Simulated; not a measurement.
# The stack of 2H-MoTe2 under 1T-HgBrI, upper layer turned by 180° between two gates, part 4 of 4

Wanted: Fermi level and gate voltage of the stack of 2H-MoTe2 under 1T-HgBrI, upper layer turned by 180° as it is charged.

Plane-wave DFT, LDA, built-in PAW.

So far. Step 9 (Gated layer, added electrons -10×10¹³ per cm²): Against the uncharged case this takes -3.95 V.

### Step 12. Relaxing the charged layer, added electrons 10×10¹³ per cm²

The input, input.yaml:

```yaml
crystal:
  lattice:
    - [3.6899102738, 0.0, 0.0]
    - [-1.8449551369, 3.1955560348, 0.0]
    - [0.0, 0.0, 50.5142828554]
  atoms:
    - { symbol: Te, position: [0.3333333333, 0.6666666667, 0.3969174433] }
    - { symbol: Mo, position: [0.0, 0.0, 0.4309060377] }
    - { symbol: Te, position: [0.3333333333, 0.6666666667, 0.4648424981] }
    - { symbol: I, position: [0.6666666667, 0.3333333333, 0.5295046233] }
    - { symbol: Hg, position: [0.3333333333, 0.6666666667, 0.5686120863] }
    - { symbol: Br, position: [0.0, 0.0, 0.6030825567] }
  periodic: [true, true, false]
  symmetry: { detect: true }
total_charge: -0.117914
kpoints:
  mp_grid: { grid: [18, 18, 1] }
hamiltonian:
  xc: lda
scf:
  occupations: { method: fermi_dirac, width: 0.05 }
  convergence: { dr2_threshold: 1.0e-09 }
relax:
  f_tol: 0.003
  max_steps: 50
  constraints: [{ site: 3, fix: z }]
external_charges:
  - { charge: 0, barrier: 10, axis: 3, height: 33.964, sigma: 0.25 }
  - { charge: 0.058957, axis: 3, height: 35.464, sigma: 0.5 }
  - { charge: 0, barrier: 10, axis: 3, height: 16.55, sigma: 0.25 }
  - { charge: 0.058957, axis: 3, height: 15.05, sigma: 0.5 }
output:
  write_potential: true
  write_density: true
  volumetric_format: npy
```

Launch:

```console
$ dft run input.yaml --threads 4 --pin off --max-ram 12288MiB --backend cpu --events-out ev --progress --plain --runs-dir out
```

Numbers of over 12 decimals in the logs are rounded to 6 here.

The program printed:

```text
[...]
Crystal: 6 atoms, lattice volume = 595.630 Å³
Basis set: ecut = 420 eV, 11665 PW (Γ)
Bands: 55, of which v1, the nominal top of the filled ones, is band 45 counted from 1 (44 counted from 0)
Symmetry: 6 space group operations
[...]
k-points: 37 of 324 (time reversal used)
[...]
SCF iter   1: F=—  HF=-42072.000721 eV  |F-HF|=—  |Δ(HF+E_count)|=         —  Δρ=2.13e-2  dr2=5.04e0  ethr=3.10e-3  ⟨swp⟩=23.3  Hψ=16831  notcnv=0  defer=32
[...]
SCF iter  15: F=-42070.732959 eV  HF=-42070.732959 eV  |F-HF|=4.07e-10  |Δ(HF+E_count)|=  6.55e-11  Δρ=1.20e-7  dr2=8.11e-10  ethr=1.11e-12  ⟨swp⟩=9.9  Hψ=13535  notcnv=0
SCF 1 converged in 15 iterations: F = -42070.732959 eV  dr2 = 8.11e-10
[...]
relax step   1: F+E_penalty+E_count = -42070.73295857 eV  Δ(F+E_penalty+E_count) = +0.000e0 eV  max|allowed force component| = 1.923e-1 eV/Å  Δτ_max = 0.0000 Å  (15 SCF iters, accepted)
[...]
SCF iter  10: F=-42070.731567 eV  HF=-42070.731567 eV  |F-HF|=1.46e-10  |Δ(HF+E_count)|=   3.79e-9  Δρ=2.25e-7  dr2=2.94e-10  ethr=1.11e-12  ⟨swp⟩=14.2  Hψ=17387  notcnv=0
SCF 2 converged in 10 iterations: F = -42070.731567 eV  dr2 = 2.94e-10
relax step   2: F+E_penalty+E_count = -42070.73156701 eV  Δ(F+E_penalty+E_count) = +1.392e-3 eV  max|allowed force component| = 3.094e-1 eV/Å  Δτ_max = 0.0690 Å  (10 SCF iters, rejected (line search))
SCF iter   1: F=—  HF=-42070.739329 eV  |F-HF|=—  |Δ(HF+E_count)|=         —  Δρ=1.12e-3  dr2=9.06e-3  ethr=1.36e-4  ⟨swp⟩=6.4  Hψ=4829  notcnv=0  defer=99
[...]
SCF iter  11: F=-42070.736833 eV  HF=-42070.736833 eV  |F-HF|=4.51e-10  |Δ(HF+E_count)|=  8.15e-10  Δρ=1.22e-7  dr2=2.37e-10  ethr=1.11e-12  ⟨swp⟩=13.4  Hψ=15511  notcnv=0
SCF 3 converged in 11 iterations: F = -42070.736833 eV  dr2 = 2.37e-10
relax step   3: F+E_penalty+E_count = -42070.73683324 eV  Δ(F+E_penalty+E_count) = -3.875e-3 eV  max|allowed force component| = 1.626e-2 eV/Å  Δτ_max = 0.0336 Å  (11 SCF iters, accepted)
[...]
relax step   4: F+E_penalty+E_count = -42070.73699973 eV  Δ(F+E_penalty+E_count) = -1.665e-4 eV  max|allowed force component| = 7.794e-3 eV/Å  Δτ_max = 0.0336 Å  (10 SCF iters, accepted)
SCF iter   1: F=—  HF=-42070.737080 eV  |F-HF|=—  |Δ(HF+E_count)|=         —  Δρ=2.64e-4  dr2=3.83e-4  ethr=3.48e-6  ⟨swp⟩=4.2  Hψ=4569  notcnv=0  defer=100
[...]
SCF iter   9: F=-42070.737020 eV  HF=-42070.737020 eV  |F-HF|=2.26e-10  |Δ(HF+E_count)|=   1.65e-9  Δρ=1.56e-7  dr2=2.14e-10  ethr=1.11e-12  ⟨swp⟩=13.3  Hψ=16326  notcnv=0
SCF 5 converged in 9 iterations: F = -42070.737020 eV  dr2 = 2.14e-10
relax step   5: F+E_penalty+E_count = -42070.73701952 eV  Δ(F+E_penalty+E_count) = -1.979e-5 eV  max|allowed force component| = 1.003e-3 eV/Å  Δτ_max = 0.0083 Å  (9 SCF iters, accepted)
[...]
SCF converged after 9 iterations
Free energy (F): -42070.737020 eV
[...]
Internal energy: -42070.727915 eV  (E = F + TS)
E sigma→0 (E₀):  -42070.732467 eV
Entropy (-TS):   -0.009104 eV (-1.517 meV/atom)
Fermi energy:    -1.342964 eV
[...]
--- Forces (eV/Å), atoms and charges each counted from 1 ---
  atom   1  Te     0.00000000     0.00000000    -0.00035580
  atom   2  Mo     0.00000000    -0.00000000    -0.00034134
  atom   3  Te     0.00000000     0.00000000     0.00100274
  atom   4  I      0.00000000    -0.00000000     0.01640664
  atom   5  Hg     0.00000000     0.00000000     0.00016838
  atom   6  Br    -0.00000000     0.00000000    -0.00078532
  external charge   1     0.00000000     0.00000000     0.00895692
  external charge   2     0.00000000     0.00000000    -0.02666854
  external charge   3     0.00000000     0.00000000    -0.02410914
  external charge   4     0.00000000     0.00000000     0.02666303
  max |Σ_I F_I| component, the external charges' with the atoms': 9.38e-4 eV/Å
--- Band table (eV; the first three rows and the last of 37) ---
  k-point 0: bands = [... 41 lower, -3.0932, -2.0797, -1.7432, -1.7432, -0.4158, 0.6354, 0.6354, 0.9742, ... 6 higher]
  k-point 1: bands = [... 41 lower, -2.8909, -2.1552, -1.8728, -1.7856, -0.3561, 0.4869, 0.6827, 0.7889, ... 6 higher]
  k-point 2: bands = [... 41 lower, -2.8509, -2.4508, -2.0117, -1.9008, -0.2949, 0.1776, 0.4952, 0.6694, ... 6 higher]
  k-point 36: bands = [... 41 lower, -3.9699, -3.5389, -3.5170, -2.1649, -1.4111, -0.9120, 0.1618, 0.2103, ... 6 higher]
--- Relaxed structure (5 steps of the walk, 4 accepted, 0 SCFs on fresh bases) ---
  F+E_penalty+E_count = -42070.73701952 eV   max|allowed force component| = 1.003e-3 eV/Å
  cell:  # Å, volume = 595.6298 Å³
    - [3.689910, 0.0, 0.0]
    - [-1.844955, 3.195556, 0.0]
    - [0.0, 0.0, 50.5142828554]
  atoms:
    - { symbol: Te, position: [0.333333, 0.666667, 0.397665] }
    - { symbol: Mo, position: [-1.230889077891721e-17, -2.153382871452558e-17, 0.431462] }
    - { symbol: Te, position: [0.333333, 0.666667, 0.465408] }
    - { symbol: I, position: [0.666667, 0.333333, 0.5295046233] }
    - { symbol: Hg, position: [0.333333, 0.666667, 0.568743] }
    - { symbol: Br, position: [-1.2242088606738967e-17, -2.14002243701691e-17, 0.603867] }
```

Run time: 2.7 min. Hardware: 4 threads of Intel Xeon Platinum 8124M at 3.00GHz (Skylake/Cascade Lake), shared host; peak memory 1.6 GiB.

Step by step:

| step | energy less that of the first step (eV) | largest force component (eV/Å) |
| --- | --- | --- |
| 1 | 0.0000 | 0.1923 |
| 2 | 0.0014 | 0.3094 |
| 3 | -0.0039 | 0.0163 |
| 4 | -0.0040 | 0.0078 |
| 5 | -0.0041 | 0.0010 |

Relaxation step 2 was tried and not accepted.

Forces are held to the 6 operations that the run works with; a distortion that breaks them can't arise in this run.

The atoms that moved most (Å):

| atom | dx | dy | dz | length |
| --- | --- | --- | --- | --- |
| Br6 | 0.000 | 0.000 | 0.040 | 0.040 |
| Te1 | 0.000 | 0.000 | 0.038 | 0.038 |
| Te3 | 0.000 | 0.000 | 0.029 | 0.029 |
| Mo2 | 0.000 | 0.000 | 0.028 | 0.028 |
| Hg5 | 0.000 | 0.000 | 0.007 | 0.007 |

The relaxed structure:

```xyz
6
Lattice="3.6899 0.0000 0.0000 -1.8450 3.1956 0.0000 0.0000 0.0000 50.5143" Properties=species:S:1:pos:R:3
Te    0.0000    2.1304   20.0878
Mo    0.0000    0.0000   21.7950
Te    0.0000    2.1304   23.5097
I     1.8450    1.0652   26.7475
Hg    0.0000    2.1304   28.7296
Br    0.0000    0.0000   30.5039
```

Numbers from this step:

| Property | Result |
| --- | --- |
| energy at zero smearing | -42070.7325 eV |
| potential beyond the upper barrier and gate, less the barrier, from the Fermi level | 1.488 eV |

The relaxation took 5 steps and lowered the energy by 0.0041 eV; the largest force on the free atoms ends at 0.0010 eV/Å.

### Step 13. Varying the input

An input spoilt on purpose, to show how the run answers: it repeats the earlier run at 1 × 10¹³ added electrons per cm² with crystal.lattice to [[2.58293719, -0.0, 0.0], [-1.2914686, 2.23688922, -0.0], [0.0, 0.0, 35.359998]], and scf.max_iter set to 80.

The cell differs from the one that the last finished run ended in (a 3.690 → 2.583 Å, b 3.690 → 2.583 Å, c 50.514 → 35.360 Å).

The input, input.yaml:

```yaml
crystal:
  lattice:
    - [2.58293719, 0.0, 0.0]
    - [-1.2914686, 2.23688922, 0.0]
    - [0.0, 0.0, 35.359998]
  atoms:
    - { symbol: Te, position: [0.3333333333, 0.6666666667, 0.3969174433] }
    - { symbol: Mo, position: [0.0, 0.0, 0.4309060377] }
    - { symbol: Te, position: [0.3333333333, 0.6666666667, 0.4648424981] }
    - { symbol: I, position: [0.6666666667, 0.3333333333, 0.5295046233] }
    - { symbol: Hg, position: [0.3333333333, 0.6666666667, 0.5686120863] }
    - { symbol: Br, position: [0.0, 0.0, 0.6030825567] }
  periodic: [true, true, false]
  symmetry: { detect: true }
total_charge: -0.011792
kpoints:
  mp_grid: { grid: [36, 36, 1] }
hamiltonian:
  xc: lda
scf:
  occupations: { method: fermi_dirac, width: 0.05 }
  convergence: { dr2_threshold: 1.0e-10 }
  max_iter: 80
output:
  forces: true
  eigenvalues: true
  write_potential: true
  write_density: true
  volumetric_format: npy
external_charges:
  - { charge: 0, barrier: 10, axis: 3, height: 33.964, sigma: 0.25 }
  - { charge: 0.005896, axis: 3, height: 35.464, sigma: 0.5 }
  - { charge: 0, barrier: 10, axis: 3, height: 16.55, sigma: 0.25 }
  - { charge: 0.005896, axis: 3, height: 15.05, sigma: 0.5 }
```

The program printed:

```text
Error: external_charges (a charge that the atoms' files do not serve) (external_charges[3], a sheet, lies 1.01 Å from atom 0 (Te), within 1.40 Å plus six of its widths, and a PAW file's own terms there do not include the sheet; place the sheet farther away) — an external charge that reaches too far into the augmentation sphere of an atom on a fully relativistic file, on a PAW file that does not hold its frozen core,  [...]
crystal.periodic: the vector that does not repeat, 0.000° off the slab's normal and 35.360 Å along it as the deck builds it, stands along the normal, 38.380 Å long
```

Run time: 0.23 s. Hardware: 4 threads; peak memory 0.12 GiB.

The input was rejected at the start.

The program's message: “Error: external_charges (a charge that the atoms' files do not serve) (external_charges[3], a sheet, lies 1.01 Å from atom 0 (Te), within 1.40 Å plus six of its widths, and a PAW file's own terms ther …”

The fault put into the input: a lattice far too small.

### Step 14. Varying the input

Another changed input: it repeats the earlier run at 1 × 10¹³ added electrons per cm² with kpoints.mp_grid.grid from [36, 36, 1] to [29, 29, 1].

Changes to input.yaml since step 13:

```diff
@@ -2,5 +2,5 @@
   lattice:
-    - [2.58293719, 0.0, 0.0]
-    - [-1.2914686, 2.23688922, 0.0]
-    - [0.0, 0.0, 35.359998]
+    - [3.6899102738, 0.0, 0.0]
+    - [-1.8449551369, 3.1955560348, 0.0]
+    - [0.0, 0.0, 50.5142828554]
   atoms:
@@ -16,3 +16,3 @@
 kpoints:
-  mp_grid: { grid: [36, 36, 1] }
+  mp_grid: { grid: [29, 29, 1] }
 hamiltonian:
@@ -22,3 +22,2 @@
   convergence: { dr2_threshold: 1.0e-10 }
-  max_iter: 80
 output:
```

The program printed:

```text
[...]
Crystal: 6 atoms, lattice volume = 595.630 Å³
Basis set: ecut = 420 eV, 11665 PW (Γ)
Bands: 55, of which v1, the nominal top of the filled ones, is band 45 counted from 1 (44 counted from 0)
Symmetry: 6 space group operations
[...]
k-points: 85 of 841 (time reversal used)
[...]
SCF iter   1: F=—  HF=-42071.691600 eV  |F-HF|=—  |Δ(HF+E_count)|=         —  Δρ=2.19e-2  dr2=4.98e0  ethr=3.10e-3  ⟨swp⟩=22.9  Hψ=38758  notcnv=0  defer=65
[...]
SCF iter  17: F=-42070.411243 eV  HF=-42070.411243 eV  |F-HF|=2.84e-10  |Δ(HF+E_count)|=  1.60e-10  Δρ=4.89e-8  dr2=8.01e-12  ethr=1.00e-12  ⟨swp⟩=29.3  Hψ=39339  notcnv=0
SCF 1 converged in 17 iterations: F = -42070.411243 eV  dr2 = 8.01e-12
[...]
SCF converged after 17 iterations
Free energy (F): -42070.411243 eV
[...]
Internal energy: -42070.409119 eV  (E = F + TS)
E sigma→0 (E₀):  -42070.410181 eV
Entropy (-TS):   -0.002124 eV (-0.354 meV/atom)
Fermi energy:    -4.566646 eV
[...]
--- Forces (eV/Å), atoms and charges each counted from 1 ---
  atom   1  Te     0.00000000     0.00000000     0.02237925
  atom   2  Mo     0.00000000    -0.00000000    -0.01264989
  atom   3  Te     0.00000000     0.00000000     0.00597227
  atom   4  I      0.00000000    -0.00000000    -0.00545956
  atom   5  Hg     0.00000000     0.00000000    -0.01289093
  atom   6  Br     0.00000000     0.00000000     0.01561203
  external charge   1     0.00000000     0.00000000     0.00480970
  external charge   2     0.00000000     0.00000000    -0.00026662
  external charge   3     0.00000000     0.00000000    -0.01628284
  external charge   4     0.00000000     0.00000000     0.00026633
  max |Σ_I F_I| component, the external charges' with the atoms': 1.49e-3 eV/Å
--- Band table (eV; the first three rows and the last of 85) ---
  k-point 0: bands = [... 41 lower, -6.0540, -5.0965, -4.8938, -4.8938, -3.4363, -2.3812, -2.3812, -2.0451, ... 6 higher]
  k-point 1: bands = [... 41 lower, -5.9509, -5.1310, -4.9418, -4.9104, -3.4101, -2.4404, -2.3629, -2.1221, ... 6 higher]
  k-point 2: bands = [... 41 lower, -5.8341, -5.2821, -5.0102, -4.9582, -3.3517, -2.5893, -2.3110, -2.3068, ... 6 higher]
  k-point 84: bands = [... 41 lower, -7.0719, -6.6358, -6.5106, -5.2009, -4.4304, -3.9720, -2.8496, -2.8292, ... 6 higher]
```

The job ended after 2.1 min (4 threads; peak memory 2.3 GiB).

| quantity | this run | earlier run | difference |
| --- | --- | --- | --- |
| potential beyond the upper barrier and gate, less the barrier, from the Fermi level (eV) | 4.739 | 4.739 | 0 |

Nothing in the table moves by 0.01 in its unit. The run took 17 SCF cycles against 16.

The change did no harm here.

### Step 15. Summary of results

```
gap with uncharged gates                      : 0.389 eV
gate voltage at 10×10¹³ holes per cm²         : -3.95 V
gate voltage at 10×10¹³ electrons per cm²     : +3.79 V
total capacitance near 6.5×10¹³ holes per cm² : 4.24 µF/cm²
```

What this shows: Putting 10×10¹³ holes per cm² on the layer takes -3.95 V on the gates; how far the Fermi level moves against the bands is taken for single layers without spin and with an even electron count alone. Between the first holes and the first electrons the voltage runs over 1.01 V: the drop across the plates for that charge, plus the way of the Fermi level through the region of the 0.39 eV gap. The zero of the voltage lies where the smearing puts the uncharged Fermi level. Plates 5 Å apart on both sides would give 3.54 µF/cm² in vacuum; the computed total runs from 3.2 to 4.45 µF/cm². A value over that of the plates means that the screening charge has its centre outside the outer atoms; a low density of states works the other way. Few carriers sample few k-points, so the slopes at the lowest densities depend on the mesh and on the temperature. The gates are charged sheets behind model barriers, not atoms. Spin-orbit coupling is left out, which matters for the bands of elements this heavy.

[Logs are printed without paths, hosts, clocks, repeated set-up lines and the standing remarks that a program may print on its own settings, such as how far it seeks lower states.]

[Hosts, paths, dates, database ids (printed as entryN), source tags and the programs' standing remarks are cut or masked in the printed files.]

[Maps of the electrostatic potential energy from the program leave out the sawtooth potential of an applied field or a dipole correction, so their vacuum need not be flat; planar profiles and work functions include it.]
